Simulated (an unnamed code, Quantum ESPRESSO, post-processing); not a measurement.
Entries from a set of simulations; values are calculated unless marked as measured.

```json
{"subject": "2 layers of LiF(001) between Al(100) leads: ballistic transmission", "lattice_ang": [[2.8567, 0.0, 0.0], [0.0, 2.8567, 0.0], [0.0, 0.0, 28.82]], "atoms": [["Al", 0.0, 0.0, 0.0], ["Al", 0.5, 0.5, 0.0701], ["Al", 0.0, 0.0, 0.1402], ["Al", 0.5, 0.5, 0.2103], ["Al", 0.0, 0.0, 0.2804], ["Al", 0.5, 0.5, 0.3505], ["F", 0.5, 0.5, 0.4303], ["Li", 0.0, 0.0, 0.4303], ["F", 0.0, 0.0, 0.4997], ["Li", 0.5, 0.5, 0.4997], ["Al", 0.0, 0.0, 0.5795], ["Al", 0.5, 0.5, 0.6495], ["Al", 0.0, 0.0, 0.7196], ["Al", 0.5, 0.5, 0.7897], ["Al", 0.0, 0.0, 0.8598], ["Al", 0.5, 0.5, 0.9299]], "method": "plane-wave DFT, PBE, GBRV ultrasoft pseudopotentials (and 3 further levels or steps)", "program": "Quantum ESPRESSO 7.5, the unnamed code and post-processing", "settings_of_one_run": "cutoff 40 Ry, smearing, Marzari-Vanderbilt smearing, smearing width 0.01 Ry, SCF threshold 1.00e-7 Ry, gbrv-pbe-1.5 potentials, 8×8×1 k-mesh, 2 layers", "notes": "unnamed code finds a step of 28 meV across the lead’s period inside the junction cell: the lead is too short to be bulk-like, which bears on both codes. Points with over 2.5 times the mean carry 32 % of T, so the mean leans on few points, and the mesh was not tested. The geometry is as built, not relaxed, and the leads are short. A semilocal barrier gap is too small, so real barriers mostly pass less.", "results": {"conductance_from_t_at_the_fermi_level_a_cell": "0.00445 G₀", "conductance_per_area": "4.22 S/μm²", "lead_channels_per_spin": "1.70", "the_same_conductance_by_dft": "0.00531 G₀"}}
```

Wall times in the study that this comes from, which may hold more runs than are used here (PBE, LiAl6F, 16 atoms), on shared hosts:

| program | run | k-mesh | cutoff | hardware | wall time |
| --- | --- | --- | --- | --- | --- |
| unnamed code | SCF and transmission | 8×8×1 | 420 eV | 2 threads of Arm Neoverse V2 | 15 s |

Each time is that of one step. Some steps read the files of earlier runs, which need not all be listed here.

[Logs are printed without paths, hosts, clocks, repeated set-up lines and the standing remarks that a program may print on its own settings, such as how far it seeks lower states.]

[Hosts, paths, dates, database ids (printed as entryN), source tags and the programs' standing remarks are cut or masked in the printed files.]

[Maps of the electrostatic potential energy from the unnamed code leave out the sawtooth potential of an applied field or a dipole correction, so their vacuum need not be flat; planar profiles and work functions include it.]
